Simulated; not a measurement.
# I(V) of Al(100) / 3 layers LiF / Al(100)

Aim: the current through Al(100) / 3 layers LiF / Al(100) against voltage, with the density solved under bias.

Program: an electronic-structure code. Level of theory: plane-wave DFT, PBE+D3(BJ), PAW files; relaxation of a short slab with its lowest layers held, in the first sound run; inputs show where later runs differ. Results are calculated unless marked as measured.

### Step 1. Set-up

The cell holds 14 atoms: 8 Al, 3 F and 3 Li. Cell: a = 2.862 Å, b = 2.862 Å, c = 36.948 Å, α = 90.0°, β = 90.0°, γ = 90.0°. It derives from LiF and Al. Vacuum lies along c.

### Step 2. Relaxing the junction's middle

The distances at the junction aren't known in advance. A short slab of four layers a side finds them cheaply; its lowest layers are held. D3(BJ) dispersion is added in case the barrier binds weakly; it also acts between the metal's atoms, where it tends to overbind.

input.yaml

```yaml
crystal:
  lattice:
    - [2.862347037, 0.0, 0.0]
    - [0.0, 2.862347037, 0.0]
    - [0.0, 0.0, 36.9480592402]
  atoms:
    - { symbol: Al, position: [0.5, 0.5, 0.1623901261] }
    - { symbol: Al, position: [0.0, 0.0, 0.2171693227] }
    - { symbol: Al, position: [0.5, 0.5, 0.2719485193] }
    - { symbol: Al, position: [0.0, 0.0, 0.3267277158] }
    - { symbol: F, position: [0.0, 0.0, 0.4052162768] }
    - { symbol: Li, position: [0.5, 0.5, 0.4052162768] }
    - { symbol: F, position: [0.5, 0.5, 0.4594024685] }
    - { symbol: Li, position: [0.0, 0.0, 0.4594024685] }
    - { symbol: F, position: [0.0, 0.0, 0.5135886601] }
    - { symbol: Li, position: [0.5, 0.5, 0.5135886601] }
    - { symbol: Al, position: [0.0, 0.0, 0.5920772211] }
    - { symbol: Al, position: [0.5, 0.5, 0.6468564177] }
    - { symbol: Al, position: [0.0, 0.0, 0.7016356142] }
    - { symbol: Al, position: [0.5, 0.5, 0.7564148108] }
kpoints:
  mp_grid: { grid: [9, 9, 1] }
hamiltonian:
  xc: pbe
  dispersion: d3bj
scf:
  occupations: { method: fermi_dirac, width: 0.1 }
relax:
  f_tol: 0.03
  max_steps: 80
  constraints: [{ sites: [0, 1] }]
output:
  write_potential: true
  write_density: true
  volumetric_format: npy
```

Run with:

```console
dft run input.yaml --threads 8 --pin off --max-ram 14336MiB --backend cpu --events-out ev --progress --plain --runs-dir out
```

Numbers of over 12 decimals in the logs are rounded to 6 here.

The log of the run:

```text
Warning: crystal.symmetry: narrowed to the stabiliser of the relax constraints — unitary ops 16 → 8; lowered at sites 0, 1, 12, 13 (the operations that carried what is held of a site onto what its image site leaves free; the constrained walk keeps no symmetry that its constraints do not admit)
Engine: dft, x86_64-unknown-linux-gnu
Pseudopotentials: kind: paw
Pseudopotential: Al, paw, valence charge 3, recommended cutoff 420 eV (normal), Al.paw
Pseudopotential: F, paw, valence charge 7, recommended cutoff 420 eV (normal), F.paw
Pseudopotential: Li, paw, valence charge 3, recommended cutoff 420 eV (normal), Li.paw
Functional definition: PBE
  parameter kappa = 0.804
  parameter beta = 0.066725
  exchange = pbe_x(kappa = kappa, mu = beta*pi^2/3)
  correlation = pbe_c(beta = beta)
Crystal: 14 atoms, lattice volume = 302.717 Å³
Basis set: ecut = 420 eV, 5919 PW (Γ), exchange–correlation on 40×40×500 points (8 copies of the dense FFT grid, shifted against one another)
Bands: 41, of which v1, the nominal top of the filled ones, is band 27 counted from 1 (26 counted from 0)
Symmetry: 8 space group operations
k-points: 15 of 81
Non-local potential: Al, projectors of the file, l = 0: 2, l = 1: 2, l = 2: 1
Non-local potential: F, projectors of the file, l = 0: 2, l = 1: 2, l = 2: 1
Non-local potential: Li, projectors of the file, l = 0: 3, l = 1: 2, l = 2: 1
PAW form: soft (Blöchl's): semilocal exchange-correlation on the pseudo side does not see the compensation charge
PAW one-centre angular grid: Al, 110 points (default); XC on 64 Gauss nodes
PAW one-centre angular grid: F, 110 points (default); XC on 64 Gauss nodes
PAW one-centre angular grid: Li, 110 points (default); XC on 64 Gauss nodes
Initial density: superposition of atomic densities (neutral atoms: chi_scale 0, normalization atom), corrected by the library's trained network
Initial wavefunctions: pseudopotential atomic-orbital guess
Functional: x = pbe(κ = 0.804, μ = 0.219515), c = pbe(β = 0.066725)
SCF iter   1: F=—  HF=-7349.364315 eV  |F-HF|=—  |Δ(HF+E_count)|=         —  Δρ=1.32e-3  dr2=5.96e-2  ethr=1.77e-3  ⟨swp⟩=9.2  Hψ=3366  notcnv=0  defer=14
preconditioner: auto → LDOS  [metal: Δε(μ)=0.061 eV  Ē_g=8.102 eV  σ=0.100 eV  W_gap=0.15  n_scr=24 (ndim 8)  ℏωp=13.8 eV  f_vac=0.294  D(μ)=5.69/eV (n_scr^D=20)  β→1.0]
SCF iter   2: F=—  HF=-7349.364023 eV  |F-HF|=—  |Δ(HF+E_count)|=   2.91e-4  Δρ=1.76e-3  dr2=8.87e-3  ethr=1.10e-4  ⟨swp⟩=2.1  Hψ=996  notcnv=0  defer=42
SCF iter   3: F=—  HF=-7349.364064 eV  |F-HF|=—  |Δ(HF+E_count)|=   4.02e-5  Δρ=1.87e-3  dr2=7.09e-3  ethr=1.64e-5  ⟨swp⟩=2.1  Hψ=863  notcnv=0  defer=42
SCF iter   4: F=—  HF=-7349.362368 eV  |F-HF|=—  |Δ(HF+E_count)|=   1.70e-3  Δρ=5.38e-4  dr2=8.29e-4  ethr=1.31e-5  ⟨swp⟩=2.0  Hψ=954  notcnv=0  defer=39
SCF iter   5: F=—  HF=-7349.362136 eV  |F-HF|=—  |Δ(HF+E_count)|=   2.32e-4  Δρ=1.89e-4  dr2=8.42e-5  ethr=1.53e-6  ⟨swp⟩=2.0  Hψ=825  notcnv=0  defer=39
SCF iter   6: F=-7349.362112 eV  HF=-7349.362116 eV  |F-HF|=3.64e-6  |Δ(HF+E_count)|=   2.04e-5  Δρ=4.29e-5  dr2=4.92e-6  ethr=4.17e-8  ⟨swp⟩=12.9  Hψ=5935  notcnv=0
SCF 1 converged in 6 iterations: F = -7349.362112 eV  dr2 = 4.92e-6
  greatest PAW one-centre occupation: 1.000 electrons in one spin orbital (limit 2), on the Li atom at site 7 (counted from 0), in its partial waves of l = 0
relax step   1: F+E_penalty+E_count = -7349.36211218 eV  Δ(F+E_penalty+E_count) = +0.000e0 eV  max|allowed force component| = 1.200e-1 eV/Å  Δτ_max = 0.0000 Å  (6 SCF iters, dr2 threshold 2.25e-5 eV, accepted)
Initial density: handed on by an earlier stage of this run
Initial wavefunctions: those handed on with the density
iter 1 solved again at ethr=1.03e-4 eV; its pass at ethr=3.10e-3 eV (dr2=5.58e-2 eV) is discarded
SCF iter   1: F=—  HF=-7349.378079 eV  |F-HF|=—  |Δ(HF+E_count)|=         —  Δρ=1.37e-3  dr2=5.20e-2  ethr=1.03e-4  ⟨swp⟩=1.1  Hψ=1875  notcnv=0  defer=68
preconditioner: auto → LDOS  [metal: Δε(μ)=0.033 eV  Ē_g=8.001 eV  σ=0.100 eV  W_gap=0.08  n_scr=24 (ndim 8)  ℏωp=13.8 eV  f_vac=0.292  D(μ)=5.51/eV (n_scr^D=20)  β→1.0]
SCF iter   2: F=—  HF=-7349.371403 eV  |F-HF|=—  |Δ(HF+E_count)|=   6.68e-3  Δρ=6.06e-4  dr2=4.83e-3  ethr=9.62e-5  ⟨swp⟩=2.1  Hψ=778  notcnv=0  defer=68
SCF iter   3: F=—  HF=-7349.371247 eV  |F-HF|=—  |Δ(HF+E_count)|=   1.56e-4  Δρ=5.56e-4  dr2=1.69e-3  ethr=8.95e-6  ⟨swp⟩=2.0  Hψ=987  notcnv=0  defer=65
SCF iter   4: F=—  HF=-7349.371009 eV  |F-HF|=—  |Δ(HF+E_count)|=   2.38e-4  Δρ=4.50e-4  dr2=4.41e-4  ethr=3.13e-6  ⟨swp⟩=2.0  Hψ=866  notcnv=0  defer=65
SCF iter   5: F=—  HF=-7349.371076 eV  |F-HF|=—  |Δ(HF+E_count)|=   6.65e-5  Δρ=5.26e-5  dr2=2.51e-5  ethr=8.16e-7  ⟨swp⟩=2.0  Hψ=866  notcnv=0  defer=65
SCF iter   6: F=—  HF=-7349.371075 eV  |F-HF|=—  |Δ(HF+E_count)|=   1.09e-6  Δρ=1.19e-5  dr2=1.80e-6  ethr=4.64e-8  ⟨swp⟩=2.0  Hψ=809  notcnv=0  defer=65
SCF iter   7: F=-7349.371075 eV  HF=-7349.371075 eV  |F-HF|=4.32e-8  |Δ(HF+E_count)|=   4.43e-7  Δρ=6.19e-6  dr2=2.10e-7  ethr=1.67e-9  ⟨swp⟩=10.1  Hψ=4139  notcnv=0
SCF 2 converged in 7 iterations: F = -7349.371075 eV  dr2 = 2.10e-7
  Residual-converged pass: ⟨swp⟩=1.1  Hψ=676  notcnv=0  max |occ|·‖R‖ = 7.0e-9 eV (tolerance 1.0e-8 eV)  dr2=2.10e-7  dr2_onsite=4.38e-9  max |Δocc| = 1.1e-11
relax step   2: F+E_penalty+E_count = -7349.37107495 eV  Δ(F+E_penalty+E_count) = -8.963e-3 eV  max|allowed force component| = 3.539e-2 eV/Å  Δτ_max = 0.0629 Å  (7 SCF iters, dr2 threshold 9.00e-7 eV, accepted)
SCF iter   1: F=—  HF=-7349.379100 eV  |F-HF|=—  |Δ(HF+E_count)|=         —  Δρ=1.23e-3  dr2=1.41e-1  ethr=7.08e-4  ⟨swp⟩=4.1  Hψ=1525  notcnv=0  defer=68
preconditioner: auto → LDOS  [metal: Δε(μ)=0.041 eV  Ē_g=8.064 eV  σ=0.100 eV  W_gap=0.10  n_scr=24 (ndim 8)  ℏωp=13.8 eV  f_vac=0.291  D(μ)=5.08/eV (n_scr^D=20)  β→1.0]
SCF iter   2: F=—  HF=-7349.373702 eV  |F-HF|=—  |Δ(HF+E_count)|=   5.40e-3  Δρ=4.08e-4  dr2=3.40e-3  ethr=2.61e-4  ⟨swp⟩=1.3  Hψ=744  notcnv=0  defer=66
SCF iter   3: F=—  HF=-7349.373483 eV  |F-HF|=—  |Δ(HF+E_count)|=   2.19e-4  Δρ=1.97e-4  dr2=5.42e-4  ethr=6.29e-6  ⟨swp⟩=2.0  Hψ=786  notcnv=0  defer=66
SCF iter   4: F=—  HF=-7349.373460 eV  |F-HF|=—  |Δ(HF+E_count)|=   2.30e-5  Δρ=1.45e-4  dr2=5.34e-5  ethr=1.00e-6  ⟨swp⟩=2.1  Hψ=848  notcnv=0  defer=66
SCF iter   5: F=—  HF=-7349.373572 eV  |F-HF|=—  |Δ(HF+E_count)|=   1.12e-4  Δρ=7.63e-5  dr2=1.34e-5  ethr=9.89e-8  ⟨swp⟩=2.1  Hψ=947  notcnv=0  defer=66
SCF iter   6: F=—  HF=-7349.373569 eV  |F-HF|=—  |Δ(HF+E_count)|=   2.85e-6  Δρ=1.24e-5  dr2=6.58e-7  ethr=2.48e-8  ⟨swp⟩=2.6  Hψ=832  notcnv=0  defer=66
SCF iter   7: F=—  HF=-7349.373569 eV  |F-HF|=—  |Δ(HF+E_count)|=   8.56e-8  Δρ=5.87e-6  dr2=1.01e-7  ethr=1.85e-10  ⟨swp⟩=10.1  Hψ=4003  notcnv=0
SCF iter   8: F=-7349.373569 eV  HF=-7349.373569 eV  |F-HF|=8.95e-10  |Δ(HF+E_count)|=   2.64e-8  Δρ=1.00e-6  dr2=8.35e-9  ethr=1.85e-10  ⟨swp⟩=9.0  Hψ=3501  notcnv=0
SCF 3 converged in 8 iterations: F = -7349.373569 eV  dr2 = 8.35e-9
relax step   3: F+E_penalty+E_count = -7349.37356889 eV  Δ(F+E_penalty+E_count) = -2.494e-3 eV  max|allowed force component| = 3.041e-2 eV/Å  Δτ_max = 0.0647 Å  (8 SCF iters, accepted)
SCF iter   1: F=—  HF=-7349.374269 eV  |F-HF|=—  |Δ(HF+E_count)|=         —  Δρ=4.20e-4  dr2=4.38e-3  ethr=3.64e-4  ⟨swp⟩=2.4  Hψ=1141  notcnv=0  defer=58
preconditioner: auto → LDOS  [metal: Δε(μ)=0.039 eV  Ē_g=8.086 eV  σ=0.100 eV  W_gap=0.10  n_scr=24 (ndim 8)  ℏωp=13.8 eV  f_vac=0.291  D(μ)=5.19/eV (n_scr^D=20)  β→1.0]
SCF iter   2: F=—  HF=-7349.373958 eV  |F-HF|=—  |Δ(HF+E_count)|=   3.10e-4  Δρ=2.27e-4  dr2=4.68e-4  ethr=8.12e-6  ⟨swp⟩=2.0  Hψ=911  notcnv=0  defer=59
SCF iter   3: F=—  HF=-7349.373895 eV  |F-HF|=—  |Δ(HF+E_count)|=   6.29e-5  Δρ=1.26e-4  dr2=9.58e-5  ethr=8.67e-7  ⟨swp⟩=2.0  Hψ=823  notcnv=0  defer=59
SCF iter   4: F=—  HF=-7349.374000 eV  |F-HF|=—  |Δ(HF+E_count)|=   1.05e-4  Δρ=9.00e-5  dr2=1.97e-5  ethr=1.77e-7  ⟨swp⟩=2.0  Hψ=922  notcnv=0  defer=59
SCF iter   5: F=—  HF=-7349.373996 eV  |F-HF|=—  |Δ(HF+E_count)|=   4.13e-6  Δρ=1.32e-5  dr2=1.67e-6  ethr=3.65e-8  ⟨swp⟩=2.2  Hψ=848  notcnv=0  defer=59
SCF iter   6: F=—  HF=-7349.373996 eV  |F-HF|=—  |Δ(HF+E_count)|=   2.03e-8  Δρ=4.96e-6  dr2=2.24e-7  ethr=3.09e-9  ⟨swp⟩=2.1  Hψ=779  notcnv=0  defer=59
SCF iter   7: F=-7349.373996 eV  HF=-7349.373996 eV  |F-HF|=3.38e-10  |Δ(HF+E_count)|=   6.79e-9  Δρ=1.57e-6  dr2=2.13e-8  ethr=1.85e-10  ⟨swp⟩=9.1  Hψ=3571  notcnv=0
SCF 4 converged in 7 iterations: F = -7349.373996 eV  dr2 = 2.13e-8
relax step   4: F+E_penalty+E_count = -7349.37399594 eV  Δ(F+E_penalty+E_count) = -4.270e-4 eV  max|allowed force component| = 6.781e-3 eV/Å  Δτ_max = 0.0199 Å  (7 SCF iters, accepted)
NSCF: frozen V_eff on 15 k-points
the search or the solves at the SCF's close seem to have found levels that the self-consistency loop had missed (the run counts 1). By its estimate they hold under 1e-12 electrons; where the run keeps them, the occupations were computed again with them
WARN: The output density's exchange-correlation potential varies sharply where the density is thin. Do not read a vacuum level from v_tot or v_xc, or from such a field of the output density. On a cell that repeats whose density bears no net charge and no dipole along the vacuum's axis use v_es (v_loc + v_h of the components); under efield.dipole_correction with no amplitude use v_es + v_field, which holds any externa [...]
SCF converged after 7 iterations
Free energy (F): -7349.373996 eV
Harris-Foulkes:  -7349.373996 eV  (|F-HF|=3.38e-10)
Internal energy: -7349.215835 eV  (E = F + TS)
E sigma→0 (E₀):  -7349.294915 eV
Entropy (-TS):   -0.158161 eV (-11.297 meV/atom)
Fermi energy:    2.717211 eV
--- Per-component energies (eV) ---
  E_band       = -466.755065
  E_kinetic    = 860.878840
  E_local      = -51721.577751  (includes V_loc(G=0)·N_el)
  E_nonlocal   = 204.612147
  E_hartree    = 25515.560519
  E_xc         = -586.725554
  E_vxc        = -576.146417  (∫ρ·V_xc dr)
  E_paw        = -4403.187215  (= ΣΔE_a)
  E_vpaw       = -265.663585  (= ΣTr[D̂ρ^β])
  E_aug_tail   = 0.006529  (compensation charges beyond the density's cutoff)
  E_ewald      = 22784.293403
  E_disp       = -3.076753  (pairwise vdW)
  E_smearing   = -0.158161  (= −TS)
  E_closure    = 0.000000  (closes the sum)
  Σ components = -7349.373996   (vs F -7349.373996, Δ=0.00e0)
--- Forces (eV/Å), atoms counted from 1 ---
  atom   1  Al    -0.00000000    -0.00000000    -0.08825795
  atom   2  Al     0.00000000     0.00000000     0.08150208
  atom   3  Al    -0.00000000     0.00000000    -0.00230641
  atom   4  Al     0.00000000     0.00000000     0.00049215
  atom   5  F      0.00000000     0.00000000     0.00427041
  atom   6  Li     0.00000000    -0.00000000     0.00468418
  atom   7  F     -0.00000000    -0.00000000    -0.00142464
  atom   8  Li     0.00000000    -0.00000000     0.00183480
  atom   9  F     -0.00000000     0.00000000    -0.00678140
  atom  10  Li    -0.00000000    -0.00000000    -0.00119325
  atom  11  Al     0.00000000    -0.00000000     0.00460975
  atom  12  Al     0.00000000     0.00000000     0.00354447
  atom  13  Al    -0.00000000     0.00000000    -0.00605160
  atom  14  Al     0.00000000    -0.00000000     0.00554707
  max |Σ_I F_I| component: 4.70e-4 eV/Å
--- Band table (eV; the first three rows and the last of 15) ---
  k-point 0: bands = [... 23 lower, 0.7888, 0.8518, 4.1478, 4.2680, 6.4132, 6.5423, 7.3343, 7.9561, ... 10 higher]
  k-point 1: bands = [... 23 lower, 0.9867, 1.0473, 4.3440, 4.4587, 5.6806, 5.7439, 6.6161, 6.7125, ... 10 higher]
  k-point 2: bands = [... 23 lower, 1.5738, 1.6338, 2.6518, 2.7200, 3.8764, 3.9222, 4.9698, 5.0902, ... 10 higher]
  k-point 14: bands = [... 23 lower, 1.7706, 1.8353, 2.3430, 2.3445, 2.9645, 3.0220, 3.2367, 3.2806, ... 10 higher]
--- Relaxed structure (4 steps of the walk, 4 accepted, 0 SCFs on fresh bases) ---
  F+E_penalty+E_count = -7349.37399594 eV   max|allowed force component| = 6.781e-3 eV/Å
  atoms:
    - { symbol: Al, position: [0.500000, 0.500000, 0.162390] }
    - { symbol: Al, position: [0.0, 0.0, 0.217169] }
    - { symbol: Al, position: [0.500000, 0.500000, 0.273609] }
    - { symbol: Al, position: [5.921094961281132e-18, 0.0, 0.329089] }
    - { symbol: F, position: [1.7026977399262844e-19, 0.0, 0.405284] }
    - { symbol: Li, position: [0.500000, 0.500000, 0.405782] }
    - { symbol: F, position: [0.500000, 0.500000, 0.459415] }
    - { symbol: Li, position: [0, 0, 0.459417] }
    - { symbol: F, position: [-1.0124368276463963e-19, 0, 0.513548] }
    - { symbol: Li, position: [0.500000, 0.500000, 0.513050] }
    - { symbol: Al, position: [-5.76280712065055e-18, 0, 0.589779] }
    - { symbol: Al, position: [0.500000, 0.500000, 0.645667] }
    - { symbol: Al, position: [3.0613435869757867e-18, 0, 0.702856] }
    - { symbol: Al, position: [0.500000, 0.500000, 0.758729] }
```

Elapsed: 9.5 s, on 8 threads of AMD EPYC 7R43, shared host; peak memory 0.91 GiB; 70 s of CPU time.

Relaxation path:

```tsv
step	energy less that of the first step (eV)	largest force component (eV/Å)
1	0.0000	0.1200
2	-0.0090	0.0354
3	-0.0115	0.0304
4	-0.0119	0.0068
```

The atoms that moved most (Å):

```tsv
atom	dx	dy	dz	length
Al4	0.000	0.000	0.087	0.087
Al14	0.000	0.000	0.086	0.086
Al11	0.000	0.000	-0.085	0.085
Al3	0.000	0.000	0.061	0.061
Al13	0.000	0.000	0.045	0.045
Al12	0.000	0.000	-0.044	0.044
Li6	0.000	0.000	0.021	0.021
Li10	0.000	0.000	-0.020	0.020
```

This step gave:

```yaml
free_energy: -7349.3740 eV
energy_at_zero_smearing: -7349.2949 eV
fermi_energy: 2.717 eV
```

The largest force component on a free atom ends at 0.0068 eV/Å, under the tolerance of 0.03, after 4 steps.

[end of part 1 of 2]

[Logs are printed without paths, hosts, clocks, repeated set-up lines and the standing remarks that a program may print on its own settings, such as how far it seeks lower states.]

[Hosts, paths, dates, database ids (printed as entryN), source tags and the programs' standing remarks are cut or masked in the printed files.]
